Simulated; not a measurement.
# Gate voltage at the highest density: 1T-NiSTe bilayer, AA

A layer charged from two gates alike needs a voltage that grows with the carrier density; the slope is e over the total capacitance.

**Method.** Plane waves with PAW datasets (the program's set soft_2), LDA; isolated slab, charged sheets 4 Å from the outer atoms behind model barriers, atoms held, Fermi-Dirac smearing of 0.05 eV. The voltage is that of the gates (their mean) against the layer's Fermi level, from the uncharged case, which has no gap over 0.05 eV.

| run | added electrons (10¹³ per cm²) | gate voltage (V) |
| --- | --- | --- |
| run 1 | 0.50 | 0.13 |
| run 2 | 2.00 | 0.52 |
| run 3 | 6.00 | ? |

Q: Estimate the withheld value from the rows shown.

Two rows fix a line: slope = (0.52 − 0.13) / (2.00 − 0.50) = 0.2600, intercept 0.0000. The capacitance is 1.602/0.2600 = 6.16 µF/cm², against 4.43 µF/cm² for plates 4 Å apart in vacuum on both sides; it is the larger, as where the added charge has its centre outside the outer atoms (not examined here). At 6.00 it gives 0.2600 × 6.00 + 0.0000 = 1.56 V, beyond the rows fitted. Rounding of the rows alone allows about ±0.032 V there; two rows can't show whether the line holds.

The run itself gives 1.56 V: a miss of 0.00 V, or 0.0 % of the value. The line holds within the rounding of the rows.

Caveats: The gates are model sheets, not atoms, and low densities sample few k-points. Spin-orbit coupling is left out, which changes the bands of elements this heavy.

Measured cost of this study's runs, whether or not they are used above (LDA, NiTeS, 6 atoms, cutoff 420 eV), all on 4 threads of Arm Neoverse V2, shared host:

| run | charge | k-mesh | wall time |
| --- | --- | --- | --- |
| cell relaxation | 0 | 12×12×1 | 2.1 min |
| SCF, bands and DOS | 0 | 36×36×1 | 2.6 min |
| SCF and bands | -0.00541 | 36×36×1 | 2.8 min |
| SCF and bands | +0.00541 | 36×36×1 | 2.8 min |
| SCF and bands | -0.02164 | 36×36×1 | 2.9 min |
| SCF and bands | +0.02164 | 36×36×1 | 2.8 min |
| SCF, bands and DOS | -0.064922 | 36×36×1 | 2.9 min |
| SCF, bands and DOS | +0.064922 | 36×36×1 | 2.9 min |
